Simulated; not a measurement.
# Tc of SrNiPd in the AlB2 type from its phonons, part 2 of 2

Wanted: λ, ω_log and Tc of SrNiPd in the AlB2 type. The cell shown first is a relaxed one, from steps not shown here.

DFT PBE, scalar-relativistic, plane waves, PAW; PAW set soft_1.

So far, coupling constant λ: step 2 (coupling and resistivity: q 3×3×2, k 6×6×6, scattering …) 0.0608. Also log mean phonon energy ħω_log (meV): step 2 15.8.

The structure was built from a prototype and need not be the compound's stable phase.

**3. Coupling and resistivity: scattering mesh 18×18×12**

The next rung changes the scattering mesh, which samples the Fermi surface.

input.yaml

```yaml
crystal:
  lattice:
    - [4.2176572855, 0.0, 0.0]
    - [-2.1088286427, 3.6525983537, 0.0]
    - [0.0, 0.0, 4.3441561947]
  atoms:
    - { symbol: Sr, position: [0.0, 0.0, 0.0] }
    - { symbol: Pd, position: [0.3333333333, 0.6666666667, 0.5] }
    - { symbol: Ni, position: [0.6666666667, 0.3333333333, 0.5] }
kpoints:
  mp_grid: { grid: [6, 6, 6] }
hamiltonian:
  xc: pbe
  pseudopotentials: { kind: paw, paw: { folder: soft_1 } }
scf:
  occupations: { method: methfessel_paxton, width: 0.2 }
output:
  eigenvalues: true
phonons:
  method: dfpt
  qmesh: [3, 3, 2]
  temperatures: { t_max: 1000, t_step: 50 }
  qpath:
    path:
      - [[0.0, 0.0, 0.0], [0.5, 0.0, 0.0], [0.33333333, 0.33333333, 0.0], [0.0, 0.0, 0.0], [0.0, 0.0, 0.5], [0.5, 0.0, 0.5], [0.33333333, 0.33333333, 0.5], [0.0, 0.0, 0.5]]
      - [[0.5, 0.0, 0.5], [0.5, 0.0, 0.0]]
      - [[0.33333333, 0.33333333, 0.5], [0.33333333, 0.33333333, 0.0]]
    npoints: 10
  electrical_resistivity:
    mesh: [18, 18, 12]
    temperatures: [20.0, 50.0, 77.0, 100.0, 150.0, 200.0, 300.0, 400.0, 600.0, 800.0]
  superconductivity: { mesh: [18, 18, 12] }
```

On the command line:

```console
> dft run input.yaml --threads 4 --pin off --max-ram 12288MiB --backend cpu --events-out ev --progress --plain --runs-dir out
```

Numbers of over 12 decimals in the logs are rounded to 6 here.

Output:

```text
[...]
Crystal: 3 atoms, lattice volume = 66.923 Å³
Basis set: ecut = 420 eV, 1269 PW (Γ), exchange–correlation on 60×60×60 points (8 copies of the dense FFT grid, shifted against one another)
Bands: 28, of which v1, the nominal top of the filled ones, is band 23 counted from 1 (22 counted from 0)
Symmetry: 12 space group operations
k-points: 28 of 216 (time reversal used)
[...]
SCF iter   1: F=—  HF=-16375.531888 eV  |F-HF|=—  |Δ(HF+E_count)|=         —  Δρ=4.17e-1  dr2=1.96e2  ethr=3.10e-3  ⟨swp⟩=6.9  Hψ=3970  notcnv=0
[...]
SCF iter  16: F=-16357.646085 eV  HF=-16357.646085 eV  |F-HF|=1.82e-12  |Δ(HF+E_count)|=  7.28e-12  S|Δr|=    0.00e0  Δρ=7.40e-8  dr2=4.85e-12  ethr=1.00e-12  ⟨swp⟩=8.5  Hψ=4091  notcnv=0
SCF 1 converged in 16 iterations: F = -16357.646085 eV  dr2 = 4.85e-12
[...]
SCF iter  11: F=-16357.646085 eV  HF=-16357.646085 eV  |F-HF|=3.64e-12  |Δ(HF+E_count)|=  9.09e-12  S|Δr|=    0.00e0  Δρ=6.57e-8  dr2=2.79e-12  ethr=1.00e-12  ⟨swp⟩=3.2  Hψ=1933  notcnv=0
SCF 2 converged in 11 iterations: F = -16357.646085 eV  dr2 = 2.79e-12
[...]
NSCF: frozen V_eff on 28 k-points
[...]
SCF iter   1: F=—  HF=-16375.531888 eV  |F-HF|=—  |Δ(HF+E_count)|=         —  Δρ=4.17e-1  dr2=1.96e2  ethr=3.10e-3  ⟨swp⟩=6.9  Hψ=3970  notcnv=0
[...]
SCF iter  16: F=-16357.646085 eV  HF=-16357.646085 eV  |F-HF|=7.28e-12  |Δ(HF+E_count)|=  7.28e-12  S|Δr|=    0.00e0  Δρ=7.38e-8  dr2=4.83e-12  ethr=1.00e-12  ⟨swp⟩=3.0  Hψ=1947  notcnv=0
SCF 3 converged in 16 iterations: F = -16357.646085 eV  dr2 = 4.83e-12
[...]
SCF converged after 16 iterations
[...]
Free energy (F): -16357.646085 eV
[...]
Internal energy: -16357.669394 eV  (E = F + TS)
E sigma→0 (E₀):  -16357.651912 eV
Entropy (-TS):   0.023310 eV (7.770 meV/atom)
Fermi energy:    10.814609 eV
[...]
--- Band table (eV; the first three rows and the last of 28) ---
  k-point 0: bands = [... 19 lower, 9.6198, 10.3079, 10.3379, 10.3379, 13.9589, 14.0332, 14.0332, 14.3249, ... 1 higher]
  k-point 1: bands = [... 19 lower, 9.5954, 10.3604, 10.3655, 10.3655, 12.5758, 14.3262, 14.3262, 15.1482, ... 1 higher]
  k-point 2: bands = [... 19 lower, 9.5591, 10.4168, 10.4168, 10.4171, 10.8349, 15.0731, 15.0731, 16.0734, ... 1 higher]
  k-point 27: bands = [... 19 lower, 10.1636, 10.5378, 10.6028, 10.7149, 11.1873, 12.5984, 12.7638, 12.8106, ... 1 higher]
[...]
ASR residual: 7.179e-5 → 0.000e0 eV/Å²; symmetrization residual: 1.457e-6 eV/Å²
  ASR residual per site (eV/Å²): 4.68e-5 5.47e-5 7.18e-5
  Γ frequencies (cm⁻¹): 0.00 0.00 0.00 100.24 100.24 125.72 135.98 236.82 236.82
--- Phonons (arbitrary-q DFPT): 6 irreducible q on the 3×3×2 mesh ---
[...]
interpolated dispersion: 93 rows × 9 modes
[...]
--- Electrical resistivity: potentials and phonons of a 3×3×2 supercell ---
[...]
at the Fermi level of each mesh (of a tensor a third of its trace):
[...]
18×18×12                     0.4287              1.7781    0.0679    0.0636          15.293
          9×9×6                     0.4079              1.7890    0.0584    0.0591          14.235
  resistivity on the deck's mesh, µΩ·cm:
[...]
20.00     8.7608e-2              no     9.8882e-2     9.8881e-2     6.5062e-2       1.4855e-1         1.0481e-1
     50.00      1.5344e0              no      1.6315e0      1.6315e0      1.3402e0        1.8292e0          1.4967e0
     77.00      3.6069e0              no      3.9170e0      3.9170e0      2.9868e0        4.0768e0          3.4661e0
    100.00      5.4867e0              no      6.0380e0      6.0380e0      4.3841e0        6.1873e0          5.2785e0
    150.00      9.4428e0              no      1.0555e1      1.0555e1      7.2181e0        1.1091e1          9.1447e0
    200.00      1.3025e1              no      1.4684e1      1.4684e1      9.7069e0        1.6388e1          1.2688e1
    300.00      1.8826e1              no      2.1525e1      2.1525e1      1.3428e1        2.8301e1          1.8543e1
    400.00      2.2670e1              no      2.6350e1      2.6350e1      1.5310e1        4.2291e1          2.2626e1
    600.00      2.5696e1              no      3.0782e1      3.0782e1      1.5523e1        7.5407e1          2.6366e1
    800.00      2.7185e1              no      3.3094e1      3.3094e1      1.5366e1        1.0849e2          2.8356e1
[...]
vibrations of 18 cells: unjudged by the run; compare a larger repeat
[...]
--- Superconductivity: potentials and phonons of a 3×3×2 supercell ---
           mesh         λ    ħω_log (meV)  μ* declared at (meV)
       18×18×12    0.0679          15.293               20.032
          9×9×6    0.0584          14.235               18.363
  λ by the species' shares of the modes' patterns: Sr 0.0147, Pd 0.0266, Ni 0.0267
[...]
0.08          -             -    none_found    none_found    none_found    none_found     none_found
      0.10          -             -    none_found    none_found    none_found    none_found     none_found
      0.12          -             -    none_found    none_found    none_found    none_found     none_found
      0.13          -             -    none_found    none_found    none_found    none_found     none_found
      0.14          -             -    none_found    none_found    none_found    none_found     none_found
      0.16          -             -    none_found    none_found    none_found    none_found     none_found
      0.20          -             -    none_found    none_found    none_found    none_found     none_found
  none_found: no transition down to 0.1 K
[...]
not converged in the mesh (λ): between neighbouring meshes, the two finest first, λ moves by 13.98 % and the anisotropic transition temperature over the full bandwidth at μ* = 0.13 by nothing (neither mesh has one); converged means that the two finest part by at most 2.00 % and 5.00 %
  vibrations of 18 cells: unjudged by the run; compare a larger repeat
[...]
```

Elapsed: 9.7 min, on 4 threads of Arm Neoverse V1, shared host; peak memory 4.6 GiB; 38 min of CPU time.

Numbers from this step:

```yaml
resistivity_at_300_k: 18.83 μΩ cm, mean of the axes
coupling_constant_lambda: 0.06793
density_of_states_at_the_fermi_level: 0.4287 states/eV a spin and cell
log_mean_phonon_energy_omega_log: 15.29 meV
transport_coupling_constant_lambda_tr: 0.06757, 0.06757, 0.05572 (xx, yy, zz)
drude_plasma_energy: 1.684, 1.684, 1.953 eV (xx, yy, zz)
resistivity_times_mean_free_path: 49.62, 49.62, 70.92 × 10⁻¹⁶ Ω m² (xx, yy, zz)
second_moment_phonon_energy_omega: 20.03 meV
```

Transition temperatures:

```tsv
μ*
0.08
0.1
0.12
0.13
0.14
0.16
0.2
```

Between step 2 and this run (scattering mesh 18×18×12) the value for the coupling constant λ moves from 0.0608 to 0.0679 (+12 %).

**4. Coupling and resistivity: q 3×3×2, k 9×9×6, scattering 12×12×12**

The next rung changes the k mesh of the density and its response; the scattering mesh, which samples the Fermi surface.

Changes to input.yaml since step 3:

```diff
@@ -10,3 +10,3 @@
 kpoints:
-  mp_grid: { grid: [6, 6, 6] }
+  mp_grid: { grid: [9, 9, 6] }
 hamiltonian:
@@ -29,4 +29,4 @@
   electrical_resistivity:
-    mesh: [18, 18, 12]
+    mesh: [12, 12, 12]
     temperatures: [20.0, 50.0, 77.0, 100.0, 150.0, 200.0, 300.0, 400.0, 600.0, 800.0]
-  superconductivity: { mesh: [18, 18, 12] }
+  superconductivity: { mesh: [12, 12, 12] }
```

Output:

```text
[...]
Crystal: 3 atoms, lattice volume = 66.923 Å³
Basis set: ecut = 420 eV, 1269 PW (Γ), exchange–correlation on 60×60×60 points (8 copies of the dense FFT grid, shifted against one another)
Bands: 28, of which v1, the nominal top of the filled ones, is band 23 counted from 1 (22 counted from 0)
Symmetry: 12 space group operations
k-points: 48 of 486 (time reversal used)
[...]
SCF iter   1: F=—  HF=-16375.532650 eV  |F-HF|=—  |Δ(HF+E_count)|=         —  Δρ=4.17e-1  dr2=1.96e2  ethr=3.10e-3  ⟨swp⟩=6.9  Hψ=6825  notcnv=0
[...]
SCF iter  16: F=-16357.652342 eV  HF=-16357.652342 eV  |F-HF|=3.64e-12  |Δ(HF+E_count)|=  7.28e-12  S|Δr|=    0.00e0  Δρ=6.51e-8  dr2=3.82e-12  ethr=1.00e-12  ⟨swp⟩=8.6  Hψ=7035  notcnv=0
SCF 1 converged in 16 iterations: F = -16357.652342 eV  dr2 = 3.82e-12
[...]
SCF iter  10: F=-16357.652342 eV  HF=-16357.652342 eV  |F-HF|=3.64e-12  |Δ(HF+E_count)|=   1.42e-9  S|Δr|=    0.00e0  Δρ=1.19e-7  dr2=7.90e-12  ethr=1.00e-12  ⟨swp⟩=3.3  Hψ=5294  notcnv=0
SCF 2 converged in 10 iterations: F = -16357.652342 eV  dr2 = 7.90e-12
[...]
WARN: eigensolver did not converge in 20 slots of this pass, the one above among them; of largest residual over every band (k=19): 1 band(s) unlocked (lowest unlocked band 27, counted from 0; max residual 4.02e-2 eV among the unlocked bands, 4.02e-2 eV over every band); of lowest unlocked band (k=5): band 27
[...]
SCF iter   1: F=—  HF=-16375.532650 eV  |F-HF|=—  |Δ(HF+E_count)|=         —  Δρ=4.17e-1  dr2=1.96e2  ethr=3.10e-3  ⟨swp⟩=6.9  Hψ=6825  notcnv=0
[...]
SCF iter  16: F=-16357.652342 eV  HF=-16357.652342 eV  |F-HF|=3.64e-12  |Δ(HF+E_count)|=  7.28e-12  S|Δr|=    0.00e0  Δρ=6.53e-8  dr2=3.85e-12  ethr=1.00e-12  ⟨swp⟩=2.9  Hψ=3016  notcnv=0
SCF 3 converged in 16 iterations: F = -16357.652342 eV  dr2 = 3.85e-12
[...]
SCF converged after 16 iterations
[...]
Free energy (F): -16357.652342 eV
[...]
Internal energy: -16357.673361 eV  (E = F + TS)
E sigma→0 (E₀):  -16357.657597 eV
Entropy (-TS):   0.021019 eV (7.006 meV/atom)
Fermi energy:    10.800964 eV
[...]
--- Band table (eV; the first three rows and the last of 48) ---
  k-point 0: bands = [... 19 lower, 9.6102, 10.2967, 10.3264, 10.3264, 13.9592, 14.0293, 14.0293, 14.3220, ... 1 higher]
  k-point 1: bands = [... 19 lower, 9.5858, 10.3494, 10.3542, 10.3542, 12.5718, 14.3221, 14.3221, 15.1508, ... 1 higher]
  k-point 2: bands = [... 19 lower, 9.5497, 10.4055, 10.4055, 10.4086, 10.8272, 15.0684, 15.0684, 16.0781, ... 1 higher]
  k-point 47: bands = [... 19 lower, 10.1570, 10.5339, 10.6001, 10.7038, 11.1797, 12.6056, 12.7577, 12.8039, ... 1 higher]
[...]
ASR residual: 6.273e-5 → 0.000e0 eV/Å²; symmetrization residual: 1.357e-6 eV/Å²
  ASR residual per site (eV/Å²): 2.13e-5 6.27e-5 4.97e-5
  Γ frequencies (cm⁻¹): 0.00 0.00 0.00 100.19 100.19 127.25 137.02 239.60 239.60
--- Phonons (arbitrary-q DFPT): 6 irreducible q on the 3×3×2 mesh ---
[...]
interpolated dispersion: 93 rows × 9 modes
[...]
--- Electrical resistivity: potentials and phonons of a 3×3×2 supercell ---
[...]
at the Fermi level of each mesh (of a tensor a third of its trace):
[...]
12×12×12                     0.3976              1.7697    0.0611    0.0582          15.809
          6×6×6                     5.2000              1.8860    0.2050    1.5011          16.482
          3×3×3                    26.1634              1.6657    2.4270    6.1215          20.857
  resistivity on the deck's mesh, µΩ·cm:
[...]
20.00     8.4159e-2              no     9.5865e-2     9.5865e-2     6.0749e-2       1.4316e-1         9.4248e-2
     50.00      1.4932e0              no      1.6268e0      1.6268e0      1.2260e0        1.7936e0          1.4229e0
     77.00      3.5030e0              no      3.8854e0      3.8854e0      2.7382e0        3.9825e0          3.3195e0
    100.00      5.3300e0              no      5.9760e0      5.9760e0      4.0380e0        6.0123e0          5.0754e0
    150.00      9.2525e0              no      1.0514e1      1.0514e1      6.7289e0        1.0642e1          8.8952e0
    200.00      1.3020e1              no      1.4925e1      1.4925e1      9.2095e0        1.5661e1          1.2590e1
    300.00      1.9904e1              no      2.3183e1      2.3183e1      1.3345e1        2.7536e1          1.9424e1
    400.00      2.5073e1              no      2.9652e1      2.9652e1      1.5916e1        4.2130e1          2.4729e1
    600.00      3.0120e1              no      3.6474e1      3.6474e1      1.7411e1        7.6154e1          3.0436e1
    800.00      3.2397e1              no      3.9562e1      3.9562e1      1.8067e1        1.0769e2          3.3246e1
[...]
vibrations of 18 cells: unjudged by the run; compare a larger repeat
[...]
--- Superconductivity: potentials and phonons of a 3×3×2 supercell ---
           mesh         λ    ħω_log (meV)  μ* declared at (meV)
       12×12×12    0.0611          15.809               20.301
          6×6×6    0.2050          16.482               20.858
          3×3×3    2.4270          20.857               21.771
  λ by the species' shares of the modes' patterns: Sr 0.0133, Pd 0.0238, Ni 0.0241
[...]
0.08          -             -    none_found    none_found    none_found    none_found     none_found
      0.10          -             -    none_found    none_found    none_found    none_found     none_found
      0.12          -             -    none_found    none_found    none_found    none_found     none_found
      0.13          -             -    none_found    none_found    none_found    none_found     none_found
      0.14          -             -    none_found    none_found    none_found    none_found     none_found
      0.16          -             -    none_found    none_found    none_found    none_found     none_found
      0.20          -             -    none_found    none_found    none_found    none_found     none_found
  none_found: no transition down to 0.1 K
[...]
vibrations of 18 cells: unjudged by the run; compare a larger repeat
[...]
```

It took 12 min on 4 threads; peak memory 4.6 GiB.

Numbers from this step:

```
zero point energy                                 : 0.07188 eV/cell
highest frequency, solved or plainly interpolated : 245.4 cm⁻¹
Debye temperature (second moment)                 : 263 K
resistivity at 300 K                              : 19.9 μΩ cm, mean of the axes
coupling constant λ                               : 0.06113
density of states at the Fermi level              : 0.3976 states/eV a spin and cell
log mean phonon energy ħω_log                     : 15.81 meV
transport coupling constant λ_tr                  : 0.06042, 0.06042, 0.05366 (xx, yy, zz)
Drude plasma energy                               : 1.625, 1.625, 2.029 eV (xx, yy, zz)
resistivity times mean free path                  : 56.51, 56.51, 62.73 × 10⁻¹⁶ Ω m² (xx, yy, zz)
second-moment phonon energy ħω₂                   : 20.30 meV
```

Transition temperatures:

```tsv
μ*
0.08
0.1
0.12
0.13
0.14
0.16
0.2
```

The Eliashberg function α²F has structure finer than the step of the table below, so its rows give means over 1 meV, whole bins alone (the curve runs from 0.119 to 30.2 meV). Peaks (meV: height): α²F 29.5: 0.530; α²F tr 8.4: 0.0721, 10.5: 0.0477, 11.3: 0.035, 14.1: 0.0293, 15.1: 0.029, 17.9: 0.038, 29.5: 0.165.

Table of Eliashberg function α²F by phonon energy; means over each step:

```tsv
phonon energy (meV)	α²F	α²F tr
1	9.8e-6	0
2	3.4e-4	1.5e-4
3	0.00118	7.0e-4
4	0.00171	0.00119
5	0.0018	0.00140
6	0.00194	0.00186
7	0.00279	0.00356
8	0.0160	0.0268
9	0.0221	0.0327
10	0.0126	0.0217
11	0.0179	0.0277
12	0.0152	0.0153
13	0.0123	0.0120
14	0.0202	0.0196
15	0.0156	0.0182
16	0.00661	0.00798
17	0.0198	0.0220
18	0.0423	0.0349
19	0.0142	0.00685
20	0	0
21	0	0
22	0	0
23	0.00481	0.00247
24	0.0266	0.0135
25	0.0204	0.0179
26	0.00947	0.0120
27	0.00383	0.00637
28	0.00384	0.00623
29	0.145	0.0657
```

The Eliashberg function α²F has structure finer than the step of the table below, so its rows give means over 2 meV, whole bins alone (the curve runs from 0.119 to 30.2 meV). Peaks (meV: height): α²F 29.5: 0.530; Sr 8.4: 0.0134, 11.5: 0.0142, 14.1: 0.0214, 16.7: 0.0114; Pd 8.4: 0.0261, 18.4: 0.0513, 29.5: 0.180; Ni 29.5: 0.349.

Eliashberg function α²F against phonon energy; means over each step:

```tsv
phonon energy (meV)	α²F	Sr	Pd	Ni
2	4.2e-4	1.4e-4	1.7e-4	9.4e-5
4	0.00166	5.6e-4	7.2e-4	3.7e-4
6	0.00204	6.4e-4	9.4e-4	4.8e-4
8	0.0161	0.00449	0.00941	0.00216
10	0.0137	0.00418	0.00653	0.00301
12	0.0157	0.00866	0.00343	0.00368
14	0.0164	0.0104	0.00283	0.00313
16	0.0133	0.00552	0.00253	0.00527
18	0.0329	0.00382	0.0250	0.00405
20	1.4e-4	1.2e-5	1.2e-4	9.9e-6
22	7.7e-5	0	3.2e-6	7.4e-5
24	0.0214	3.8e-4	0.00212	0.0189
26	0.0103	1.4e-4	0.00190	0.00827
28	0.00847	5.1e-6	0.00270	0.00577
```

**5. What came out**

| Quantity | Value |
| --- | --- |
| meshes | q 3×3×2, k 9×9×6, scattering 12×12×12 |
| coupling constant λ | 0.0611 |
| log mean phonon energy ħω_log | 15.8 meV |

What this shows: In the last run (PBE, q 3×3×2, k 9×9×6, scattering 12×12×12), with λ = 0.061 and ħω_log = 15.8 meV, Tc at μ* = 0.13 is under 1 mK by the formulas. In that run Allen and Dynes's formula gives no transition above 0.05 K at μ* = 0.10 or more. By the run's own test λ is not converged in the fine mesh: it moves by 235 % between the two finest. The run's transport test calls it not converged in the mesh; ρ(300 K) moves by 38 % in the component that moves most. The runs are not spin-polarised; where the real material orders magnetically, these values do not describe it. Over the runs, λ takes the values 0.0608, 0.0679 and 0.0611, in the order shown. The structure is a hand-built model. The compound is a prototype filled by a generator; whether it can be made, and whether it orders so, was not tested. μ* is a typed number, phonons are harmonic, and spin fluctuations are left out; with λ this near or under μ*(1 + 0.62 λ), the formulas give Tc only to its order of magnitude, or none.

[Logs are printed without paths, hosts, clocks, repeated set-up lines and the standing remarks that a program may print on its own settings, such as how far it seeks lower states.]

[Hosts, paths, dates, database ids (printed as entryN), source tags and the programs' standing remarks are cut or masked in the printed files.]
